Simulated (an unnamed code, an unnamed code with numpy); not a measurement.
# MgO: Seebeck coefficient, 600 K against p-type doping, fitted and tested on a withheld row

System: MgO, 1 Mg and 1 O in the cell, space group Fm-3m. Cell as run: a = 2.975, b = 2.975, c = 2.975 Å, angles 60.0, 60.0, 60.0°, 2 atoms. From the study “Carriers in MgO”.

Method: DFT r2SCAN, scalar-relativistic, plane waves, PAW; PAW set soft_1 (unnamed code). Settings shared by all rows: cutoff 600 eV. Semilocal functionals usually give gaps that are too small, and light masses that are too light along with them. Without spin–orbit coupling the valence top is threefold; the coupling would split off one band and change the heavy-hole masses.

Boltzmann transport in rigid bands with a constant relaxation time, without phonon drag. Mean of the diagonal.

Results; the value marked ? is withheld:

| p-type doping (cm⁻³) | Seebeck coefficient, 600 K (μV/K) |
| --- | --- |
| 1.000e17 | 997.2 |
| 1.000e18 | 798.8 |
| 3.000e18 | 704.1 |
| 1.000e19 | 600.4 |
| 3.000e19 | 505.9 |
| 1.000e20 | ? |
| 3.000e20 | 309.9 |
| 1.000e21 | 212.2 |

Choose a law, fit it, and give the withheld Seebeck coefficient, 600 K (p-type doping = 1.000e20 cm⁻³).

**Law.** For a non-degenerate semiconductor the Seebeck coefficient moves by (k/e) ln 10 = 198 μV/K for each decade of carriers, a straight line in log10 n. Only rows with |S| over 200 μV/K (a picked bound, near the onset of degeneracy) and past any maximum of |S| are used. In symbols, S = c0 + c1 log10 n, with Seebeck coefficient, 600 K in μV/K.

**Fit.** Least squares on 7 rows: the means are 19.0616 for log10 n and 589.786 for the value; the sums about the means are Sxx = 11.656 and Sxy = -2292.21. So c1 = Sxy/Sxx = -196.654 and c0 = 589.786 − c1 × 19.0616 = 4338.31.

| p-type doping (cm⁻³) | log10 n | computed | fit | computed − fit |
| --- | --- | --- | --- | --- |
| 1.000e17 | 17 | 997.2 | 995.19 | 2.01 |
| 1.000e18 | 18 | 798.8 | 798.54 | 0.26 |
| 3.000e18 | 18.477 | 704.1 | 704.73 | -0.63 |
| 1.000e19 | 19 | 600.4 | 601.88 | -1.48 |
| 3.000e19 | 19.477 | 505.9 | 508.08 | -2.18 |
| 3.000e20 | 20.477 | 309.9 | 311.43 | -1.53 |
| 1.000e21 | 21 | 212.2 | 208.58 | 3.62 |

The slope is -197 μV/K a decade, 99 % of the non-degenerate 198.

**Prediction.** At p-type doping = 1.000e20 cm⁻³, log10 n = 20, so the law predicts 405.23 μV/K. The computed value is 402.8 μV/K, 2.43 below the prediction (0.6 % of it). The row lies between fitted rows, so this is an interpolation. The miss is about equal to the rms residual of the fit, 1.96.

Measured cost of this study's runs, whether or not they are used above (unnamed code, r2SCAN, MgO, 2 atoms, k-mesh 8×8×8, cutoff 600 eV), all on 4 threads of Intel Xeon at 2.50GHz (Skylake/Cascade Lake), shared host:

| run | dense mesh | runs | wall time |
| --- | --- | --- | --- |
| SCF | – | 1 | 1.7 s |
| cell relaxation | – | 2 | 3 to 5 s each |
| SCF, dense-mesh levels and bands, from a saved state | 18×18×18 | 1 | 3.8 s |
| SCF and states at listed k-points, from a saved state | – | 1 | 2.6 s |

Each time is that of one step. Some steps read the files of earlier runs, which need not all be listed here.

[Hosts, paths, dates, database ids (printed as entryN), source tags and the programs' standing remarks are cut or masked in the printed files.]
